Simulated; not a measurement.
## Simulated STM of tetragonal PbO, 3 layers, AA

Aim: Tersoff-Hamann images and vacuum spectra of tetragonal PbO, 3 layers, AA.

Main program and level: unnamed code; plane-wave DFT, LDA, built-in PAW, in the first sound run; inputs show where later runs differ.

## Step 1: Set-up

The cell holds 12 atoms: 6 Pb and 6 O. Cell: a = 4.050 Å, b = 4.050 Å, c = 51.443 Å, α = 90.0°, β = 90.0°, γ = 90.0°. Vacuum lies along c.

## Step 2: Relaxing the slab

The starting cell is a guess, so the in-plane lattice and the atoms are relaxed first, with the slab cut off from its images along the normal.

The input, input.yaml:

```yaml
crystal:
  lattice:
    - [4.05, 0.0, 0.0]
    - [0.0, 4.05, 0.0]
    - [0.0, 0.0, 51.4426406866]
  atoms:
    - { symbol: Pb, position: [0.5, 0.0, 0.400446006] }
    - { symbol: O, position: [0.0, 0.0, 0.4141915441] }
    - { symbol: O, position: [0.5, 0.5, 0.4141915441] }
    - { symbol: Pb, position: [0.0, 0.5, 0.4279370823] }
    - { symbol: Pb, position: [0.5, 0.0, 0.4862544618] }
    - { symbol: O, position: [0.0, 0.0, 0.5] }
    - { symbol: O, position: [0.5, 0.5, 0.5] }
    - { symbol: Pb, position: [0.0, 0.5, 0.5137455382] }
    - { symbol: Pb, position: [0.5, 0.0, 0.5720629177] }
    - { symbol: O, position: [0.0, 0.0, 0.5858084559] }
    - { symbol: O, position: [0.5, 0.5, 0.5858084559] }
    - { symbol: Pb, position: [0.0, 0.5, 0.599553994] }
  periodic: [true, true, false]
kpoints:
  mp_grid: { grid: [7, 7, 1] }
hamiltonian:
  xc: lda
scf:
  occupations: { method: fermi_dirac, width: 0.05 }
  convergence: { dr2_threshold: 1.0e-09 }
relax:
  f_tol: 0.015
  max_steps: 90
  cell: {}
output:
  write_potential: true
  write_density: true
  volumetric_format: npy
```

Launch:

```sh
$ dft run input.yaml --threads 4 --pin off --max-ram 6144MiB --backend cpu --events-out ev --progress --plain --runs-dir out
```

Numbers of over 12 decimals in the logs are rounded to 6 here.

The program printed:

```text
Warning: relax.cell: scf.convergence.dr2_threshold = 1e-9 eV is looser than the 2.9285113632e-10 eV advised for a relaxation that steers and ends on the stress (1e-10 eV for each atom of the cell: 12, times the square of relax.cell.stress_2d_tol = 0.05 N/m over 20.2 Å (the atoms' height at the walk's start and 5 Å past either face), 2.470e-2 GPa, over a crystal's default 0.05). What an SCF threshold leaves in a stress goes as its square root, and in the free energy as the threshold itself, and one threshold admits the most on a small cell: [figures from the program's tests cut] Set scf.convergence.dr2_threshold to 2.9285113632e-10 eV or tighter. [rest of the remark cut]
Engine: dft, aarch64-unknown-linux-gnu
Pseudopotentials: kind: paw
Pseudopotential: Pb, paw, valence charge 14, recommended cutoff 420 eV (normal), Pb.paw
Pseudopotential: O, paw, valence charge 6, recommended cutoff 420 eV (normal), O.paw
Functional definition: SPW92
  exchange = slater_x
  correlation = pw_c
Crystal: 12 atoms, lattice volume = 843.788 Å³
Basis set: ecut = 420 eV, 16571 PW (Γ)
Bands: 72, of which v1, the nominal top of the filled ones, is band 60 counted from 1 (59 counted from 0)
Symmetry: 16 space group operations
Space group: P4/nmm (ITA 129), of the structure as read, at distance tolerance 9.4e-5 Å
k-points: 10 of 49
Non-local potential: Pb, projectors of the file, l = 0: 2, l = 1: 2, l = 2: 2, l = 3: 2
Non-local potential: O, projectors of the file, l = 0: 2, l = 1: 2, l = 2: 1
PAW form: soft (Blöchl's): semilocal exchange-correlation on the pseudo side does not see the compensation charge
PAW frozen core: Pb, regenerated for the run's functional, and the local potential with it (the file was generated under x = pbe(κ = 0.804, μ = 0.219515), c = pbe(β = 0.066725))
PAW frozen core: O, regenerated for the run's functional, and the local potential with it (the file was generated under x = pbe(κ = 0.804, μ = 0.219515), c = pbe(β = 0.066725))
PAW one-centre angular grid: Pb, 590 points (default); XC on 64 Gauss nodes
PAW one-centre angular grid: O, 110 points (default); XC on 64 Gauss nodes
Initial density: superposition of atomic densities (neutral atoms: chi_scale 0, normalization atom), corrected by the library's trained network
Initial wavefunctions: pseudopotential atomic-orbital guess
Functional: x = slater, c = lda
SCF iter   1: F=—  HF=-72935.600957 eV  |F-HF|=—  |Δ(HF+E_count)|=         —  Δρ=8.63e-3  dr2=6.24e-1  ethr=1.77e-3  ⟨swp⟩=14.4  Hψ=5101  notcnv=0  defer=9
preconditioner: auto → Resta (q_TF=auto, 1.971 Å⁻¹)  ε∞=1.8  [insulator: Δε(μ)=0.706 eV  Ē_g=15.649 eV  σ=0.050 eV  W_gap=1.00  n_scr=108 (ndim 8)  ℏωp=14.0 eV  f_vac=0.732  D(μ)=0.00/eV (n_scr^D=0)  ε∞_Penn≈1.8  vacuum switching on, ρ_ref=1.8e-2 e/Å³]
SCF iter   2: F=—  HF=-72935.536799 eV  |F-HF|=—  |Δ(HF+E_count)|=   6.42e-2  Δρ=6.14e-3  dr2=2.92e-1  ethr=5.20e-4  ⟨swp⟩=4.1  Hψ=1860  notcnv=0  defer=50
SCF iter   3: F=—  HF=-72935.472732 eV  |F-HF|=—  |Δ(HF+E_count)|=   6.41e-2  Δρ=1.33e-3  dr2=7.00e-3  ethr=2.43e-4  ⟨swp⟩=3.6  Hψ=1506  notcnv=0  defer=50
SCF iter   4: F=—  HF=-72935.473530 eV  |F-HF|=—  |Δ(HF+E_count)|=   7.98e-4  Δρ=6.99e-4  dr2=4.95e-3  ethr=5.83e-6  ⟨swp⟩=3.2  Hψ=2092  notcnv=0  defer=50
SCF iter   5: F=—  HF=-72935.472656 eV  |F-HF|=—  |Δ(HF+E_count)|=   8.74e-4  Δρ=1.73e-4  dr2=2.35e-4  ethr=4.13e-6  ⟨swp⟩=2.3  Hψ=916  notcnv=0  defer=50
SCF iter   6: F=—  HF=-72935.472736 eV  |F-HF|=—  |Δ(HF+E_count)|=   7.96e-5  Δρ=1.00e-4  dr2=8.02e-5  ethr=1.96e-7  ⟨swp⟩=3.4  Hψ=1694  notcnv=0  defer=50
SCF iter   7: F=—  HF=-72935.472723 eV  |F-HF|=—  |Δ(HF+E_count)|=   1.22e-5  Δρ=3.41e-5  dr2=9.70e-6  ethr=6.68e-8  ⟨swp⟩=2.8  Hψ=1101  notcnv=0  defer=50
SCF iter   8: F=—  HF=-72935.473007 eV  |F-HF|=—  |Δ(HF+E_count)|=   2.84e-4  Δρ=6.21e-6  dr2=3.30e-7  ethr=8.08e-9  ⟨swp⟩=3.2  Hψ=1500  notcnv=0  defer=50
SCF iter   9: F=—  HF=-72935.473007 eV  |F-HF|=—  |Δ(HF+E_count)|=   3.42e-8  Δρ=1.47e-6  dr2=4.37e-8  ethr=2.75e-10  ⟨swp⟩=3.5  Hψ=1818  notcnv=0  defer=50
SCF iter  10: F=—  HF=-72935.473007 eV  |F-HF|=—  |Δ(HF+E_count)|=   3.10e-9  Δρ=8.64e-7  dr2=1.34e-8  ethr=3.64e-11  ⟨swp⟩=3.0  Hψ=1448  notcnv=0  defer=50
SCF iter  11: F=-72935.473007 eV  HF=-72935.473007 eV  |F-HF|=2.76e-10  |Δ(HF+E_count)|=   2.05e-9  Δρ=2.92e-7  dr2=6.48e-10  ethr=1.00e-12  ⟨swp⟩=11.0  Hψ=7190  notcnv=0
SCF 1 converged in 11 iterations: F = -72935.473007 eV  dr2 = 6.48e-10
  greatest PAW one-centre occupation: 0.988 electrons in one spin orbital (limit 2), on the Pb atom at site 11 (counted from 0), in its partial waves of l = 2
relax step   1: F+E_penalty+E_count = -72935.47300705 eV  Δ(F+E_penalty+E_count) = +0.000e0 eV  max|allowed force component| = 5.841e0 eV/Å  Δτ_max = 0.0000 Å  P = +51.018 N/m  Ω = 843.788 Å³  fix = [c, alpha, beta]  reactions: c +0.000 N/m  (11 SCF iters, accepted)
Crystal: 12 atoms, lattice volume = 871.590 Å³
Basis set: ecut = 420 eV, 17027 PW (Γ)
Initial density: handed on by an earlier stage of this run
Initial wavefunctions: those handed on with the density
iter 1 solved again at ethr=3.48e-4 eV; its pass at ethr=3.10e-3 eV (dr2=4.17e-1 eV) is discarded
SCF iter   1: F=—  HF=-72941.398543 eV  |F-HF|=—  |Δ(HF+E_count)|=         —  Δρ=8.31e-3  dr2=4.24e-1  ethr=3.48e-4  ⟨swp⟩=4.0  Hψ=5401  notcnv=0  defer=2
preconditioner: auto → Resta (q_TF=auto, 1.961 Å⁻¹)  ε∞=1.8  [insulator: Δε(μ)=1.068 eV  Ē_g=15.216 eV  σ=0.050 eV  W_gap=1.00  n_scr=116 (ndim 8)  ℏωp=13.8 eV  f_vac=0.727  D(μ)=0.00/eV (n_scr^D=0)  ε∞_Penn≈1.8  vacuum switching on, ρ_ref=1.7e-2 e/Å³]
SCF iter   2: F=—  HF=-72941.319587 eV  |F-HF|=—  |Δ(HF+E_count)|=   7.90e-2  Δρ=3.76e-3  dr2=1.51e-1  ethr=3.48e-4  ⟨swp⟩=3.7  Hψ=1573  notcnv=0
SCF iter   3: F=—  HF=-72941.290630 eV  |F-HF|=—  |Δ(HF+E_count)|=   2.90e-2  Δρ=2.34e-3  dr2=3.21e-2  ethr=1.26e-4  ⟨swp⟩=3.0  Hψ=1333  notcnv=0  defer=12
SCF iter   4: F=—  HF=-72941.284600 eV  |F-HF|=—  |Δ(HF+E_count)|=   6.03e-3  Δρ=9.30e-4  dr2=5.91e-3  ethr=2.68e-5  ⟨swp⟩=3.2  Hψ=1576  notcnv=0  defer=16
SCF iter   5: F=—  HF=-72941.283343 eV  |F-HF|=—  |Δ(HF+E_count)|=   1.26e-3  Δρ=2.40e-4  dr2=5.06e-4  ethr=4.93e-6  ⟨swp⟩=2.5  Hψ=1354  notcnv=0  defer=16
SCF iter   6: F=—  HF=-72941.283242 eV  |F-HF|=—  |Δ(HF+E_count)|=   1.01e-4  Δρ=5.94e-5  dr2=2.77e-5  ethr=4.21e-7  ⟨swp⟩=3.0  Hψ=1440  notcnv=0  defer=16
SCF iter   7: F=—  HF=-72941.283242 eV  |F-HF|=—  |Δ(HF+E_count)|=   2.24e-7  Δρ=3.51e-5  dr2=1.77e-5  ethr=2.31e-8  ⟨swp⟩=3.4  Hψ=1616  notcnv=0  defer=16
[...]
relax step   6: F+E_penalty+E_count = -72943.45327667 eV  Δ(F+E_penalty+E_count) = -3.243e-2 eV  max|allowed force component| = 5.616e-2 eV/Å  Δτ_max = 0.1913 Å  P = -0.119 N/m  Ω = 798.505 Å³  energy of the carried Pulay correction = +3.182e-2 eV  fix = [c, alpha, beta]  reactions: c +0.000 N/m  (11 SCF iters, accepted)
relax step   7: F+E_penalty+E_count = -72943.45487298 eV  Δ(F+E_penalty+E_count) = -1.596e-3 eV  max|allowed force component| = 4.536e-3 eV/Å  Δτ_max = 0.0345 Å  P = +0.058 N/m  Ω = 797.857 Å³  energy of the carried Pulay correction = +3.228e-2 eV  fix = [c, alpha, beta]  reactions: c +0.000 N/m  (10 SCF iters, accepted)
relax step   8: F+E_penalty+E_count = -72943.45471092 eV  Δ(F+E_penalty+E_count) = +1.621e-4 eV  max|allowed force component| = 3.207e-3 eV/Å  Δτ_max = 0.0077 Å  P = -0.024 N/m  Ω = 798.126 Å³  energy of the carried Pulay correction = +3.209e-2 eV  fix = [c, alpha, beta]  reactions: c +0.000 N/m  (9 SCF iters, accepted)
relax step   9: F+E_penalty+E_count = -72943.42912258 eV  Δ(F+E_penalty+E_count) = +2.559e-2 eV  max|allowed force component| = 3.639e-3 eV/Å  Δτ_max = 0.0000 Å  P = -0.288 N/m  Ω = 798.126 Å³  fix = [c, alpha, beta]  reactions: c +0.000 N/m  stress off target by 2.88e-1 N/m on what of the cell is left free  SCF on the basis re-selected at this cell (its energy is not comparable with the rows above)  (8 SCF iters)
relax step  10: F+E_penalty+E_count = -72943.43133148 eV  Δ(F+E_penalty+E_count) = -2.209e-3 eV  max|allowed force component| = 1.966e-3 eV/Å  Δτ_max = 0.0117 Å  P = +0.017 N/m  Ω = 795.758 Å³  energy of the carried Pulay correction = +1.841e-3 eV  fix = [c, alpha, beta]  reactions: c +0.000 N/m  (9 SCF iters, accepted)
iter 1 solved again at ethr=2.19e-7 eV; its pass at ethr=3.10e-3 eV (dr2=2.62e-4 eV) is discarded
SCF iter   1: F=—  HF=-72943.429577 eV  |F-HF|=—  |Δ(HF+E_count)|=         —  Δρ=1.32e-5  dr2=2.51e-7  ethr=2.19e-7  ⟨swp⟩=6.0  Hψ=7485  notcnv=0
preconditioner: auto → Resta (q_TF=auto, 1.990 Å⁻¹)  ε∞=1.9  [insulator: Δε(μ)=1.698 eV  Ē_g=15.070 eV  σ=0.050 eV  W_gap=1.00  n_scr=108 (ndim 8)  ℏωp=14.4 eV  f_vac=0.695  D(μ)=0.00/eV (n_scr^D=0)  ε∞_Penn≈1.9  vacuum switching on, ρ_ref=1.6e-2 e/Å³]
SCF iter   2: F=—  HF=-72943.429464 eV  |F-HF|=—  |Δ(HF+E_count)|=   1.13e-4  Δρ=6.79e-6  dr2=2.06e-7  ethr=2.09e-10  ⟨swp⟩=4.7  Hψ=2561  notcnv=0
SCF iter   3: F=—  HF=-72943.429464 eV  |F-HF|=—  |Δ(HF+E_count)|=   2.26e-8  Δρ=3.90e-6  dr2=2.38e-8  ethr=1.72e-10  ⟨swp⟩=2.2  Hψ=919  notcnv=0
SCF iter   4: F=—  HF=-72943.429464 eV  |F-HF|=—  |Δ(HF+E_count)|=   2.91e-9  Δρ=1.72e-6  dr2=6.08e-9  ethr=1.99e-11  ⟨swp⟩=3.9  Hψ=1570  notcnv=0
SCF iter   5: F=—  HF=-72943.429464 eV  |F-HF|=—  |Δ(HF+E_count)|=  1.46e-11  Δρ=5.12e-7  dr2=1.01e-9  ethr=1.00e-12  ⟨swp⟩=16.0  Hψ=6776  notcnv=0
SCF iter   6: F=-72943.429464 eV  HF=-72943.429464 eV  |F-HF|=5.82e-11  |Δ(HF+E_count)|=  1.46e-11  Δρ=1.87e-7  dr2=1.51e-10  ethr=1.00e-12  ⟨swp⟩=9.2  Hψ=4564  notcnv=0
SCF 11 converged in 6 iterations: F = -72943.429464 eV  dr2 = 1.51e-10
relax step  11: F+E_penalty+E_count = -72943.42946436 eV  Δ(F+E_penalty+E_count) = +1.867e-3 eV  max|allowed force component| = 2.006e-3 eV/Å  Δτ_max = 0.0000 Å  P = +0.004 N/m  Ω = 795.758 Å³  fix = [c, alpha, beta]  reactions: c +0.000 N/m  stress off target by 4.48e-3 N/m on what of the cell is left free  SCF on the basis re-selected at this cell (its energy is not comparable with the rows above)  (6 SCF iters)
basis re-selected at this cell: Δ(F+E_penalty+E_count) = +1.867e-3 eV, ΔP = -0.012 N/m vs the last step (what re-selecting the basis moved, of the pressure what is left beyond the Pulay correction that the steps carried, after the strain that the cell walked since its last selection, with what the two solves' SCF thresholds leave and, on support functions, any second-order correction that the steps lacked; it is no m [...]
WARN: The output density's exchange-correlation potential varies sharply where the density is thin. Do not read a vacuum level from v_tot or v_xc, or from such a field of the output density. On a cell that repeats whose density bears no net charge and no dipole along the vacuum's axis use v_es (v_loc + v_h of the components); under efield.dipole_correction with no amplitude use v_es + v_field, which holds any externa [...]
SCF converged after 6 iterations
Free energy (F): -72943.429464 eV
Harris-Foulkes:  -72943.429464 eV  (|F-HF|=5.82e-11)
Internal energy: -72943.429464 eV  (E = F + TS)
E sigma→0 (E₀):  -72943.429464 eV
Entropy (-TS):   -0.000000 eV (-0.000 meV/atom)
Fermi energy:    -3.635865 eV
--- Per-component energies (eV) ---
  E_band       = -1862.312532
  E_kinetic    = 2785.131851
  E_local      = -688911.864892  (includes V_loc(G=0)·N_el)
  E_nonlocal   = 2430.958224
  E_hartree    = 342720.517179
  E_xc         = -1748.309186
  E_vxc        = -1358.980442  (∫ρ·V_xc dr)
  E_paw        = -61503.809944  (= ΣΔE_a)
  E_vpaw       = -2248.608213  (= ΣTr[D̂ρ^β])
  E_aug_tail   = 0.014803  (compensation charges beyond the density's cutoff)
  E_ewald      = 331283.817255
  E_core_change = 0.115247  (= ΣΔE_core)
  E_smearing   = -0.000000  (= −TS)
  E_closure    = 0.000000  (closes the sum)
  Σ components = -72943.429464   (vs F -72943.429464, Δ=0.00e0)
--- Forces (eV/Å), atoms counted from 1 ---
  atom   1  Pb     0.00000000     0.00000000    -0.00122378
  atom   2  O      0.00000000     0.00000000     0.00012484
  atom   3  O      0.00000000     0.00000000     0.00012484
  atom   4  Pb    -0.00000000     0.00000000     0.00122664
  atom   5  Pb     0.00000000     0.00000000     0.00200577
  atom   6  O      0.00000000     0.00000000    -0.00000000
  atom   7  O      0.00000000     0.00000000    -0.00000000
  atom   8  Pb     0.00000000     0.00000000    -0.00200577
  atom   9  Pb     0.00000000     0.00000000    -0.00122664
  atom  10  O      0.00000000     0.00000000    -0.00012484
  atom  11  O      0.00000000     0.00000000    -0.00012484
  atom  12  Pb     0.00000000     0.00000000     0.00122378
  max |Σ_I F_I| component: 1.11e-16 eV/Å
--- 2D stress c σ (N/m, compression-positive) ---
        0.004485       0.000000       0.000000
        0.000000       0.004485       0.000000
        0.000000       0.000000       0.000000
  P = ½ c Tr σ = 0.0045 N/m
--- Band table (eV; the first three rows and the last of 10) ---
  k-point 0: bands = [... 56 lower, -6.1571, -5.2659, -4.8556, -4.4996, -2.4423, -2.3982, -2.2759, -2.0305, ... 8 higher]
  k-point 1: bands = [... 56 lower, -5.9665, -5.2465, -4.8194, -4.4867, -1.9857, -1.9802, -1.8036, -1.5086, ... 8 higher]
  k-point 2: bands = [... 56 lower, -5.8262, -5.2712, -4.9877, -4.8154, -1.9724, -1.4956, -1.2094, -1.1885, ... 8 higher]
  k-point 9: bands = [... 56 lower, -5.7375, -5.5391, -5.5281, -5.5281, -2.7885, -2.7485, -2.1055, -2.0151, ... 8 higher]
  the weakly bound empty levels are not read free of the cell's end (no_gap_told)
--- Relaxed structure (9 steps of the walk, 9 accepted, 2 SCFs on fresh bases) ---
  F+E_penalty+E_count = -72943.42946436 eV   max|allowed force component| = 2.006e-3 eV/Å   (the final SCF, on the basis selected at the relaxed cell)
  cell:  # Å, volume = 795.7582 Å³
    - [3.933045, 0, 0.0]
    - [0, 3.933045, 0.0]
    - [0.0, 0.0, 51.4426406866]
  atoms:
    - { symbol: Pb, position: [0.5, 0, 0.381520] }
    - { symbol: O, position: [0, 0, 0.404544] }
    - { symbol: O, position: [0.5, 0.5, 0.404544] }
    - { symbol: Pb, position: [0, 0.5, 0.427581] }
    - { symbol: Pb, position: [0.5, 0, 0.477014] }
    - { symbol: O, position: [0, 0, 0.5] }
    - { symbol: O, position: [0.5, 0.5, 0.5] }
    - { symbol: Pb, position: [0, 0.5, 0.522986] }
    - { symbol: Pb, position: [0.5, 0, 0.572419] }
    - { symbol: O, position: [0, 0, 0.595456] }
    - { symbol: O, position: [0.5, 0.5, 0.595456] }
    - { symbol: Pb, position: [0, 0.5, 0.618480] }
```

Elapsed: 2.1 min, on 4 threads of Arm Neoverse V2, shared host; peak memory 1.5 GiB.

Step by step:

```tsv
step	energy less that of the first step (eV)	largest force component (eV/Å)	volume (Å³)
1	0.0000	5.8415	843.79
2	-5.8105	2.8369	871.59
3	-7.6616	0.5574	854.28
4	-7.8467	0.4093	825.81
5	-7.9478	0.0395	810.78
6	-7.9803	0.0562	798.50
7	-7.9819	0.0045	797.86
8	-7.9817	0.0032	798.13
9*	-7.9561	0.0036	798.13
10	-7.9583	0.0020	795.76
11*	-7.9565	0.0020	795.76
```

Relaxation steps marked * repeat the geometry before them on a plane-wave basis chosen anew for their cell, so energy and pressure can jump there.

The run keeps the 16 symmetry operations that it works with, so distortions that break them were not tested.

```tsv
cell as run	before	after	change
a (Å)	4.050	3.933	-2.9 %
b (Å)	4.050	3.933	-2.9 %
```

The atoms that moved most (Å, along periodic axes as changes of fractional coordinates times the final cell, across vacuum about the mean position):

```tsv
atom	dx	dy	dz	length
Pb1	0.000	0.000	-0.974	0.974
Pb12	0.000	0.000	0.974	0.974
O3	0.000	0.000	-0.496	0.496
O2	0.000	0.000	-0.496	0.496
O10	0.000	0.000	0.496	0.496
O11	0.000	0.000	0.496	0.496
Pb8	0.000	0.000	0.475	0.475
Pb5	0.000	0.000	-0.475	0.475
```

The lattice constant a goes from 4.050 to 3.933 Å.

[end of part 1 of 3]

[Logs are printed without paths, hosts, clocks, repeated set-up lines and the standing remarks that a program may print on its own settings, such as how far it seeks lower states.]

[Hosts, paths, dates, database ids (printed as entryN), source tags and the programs' standing remarks are cut or masked in the printed files.]
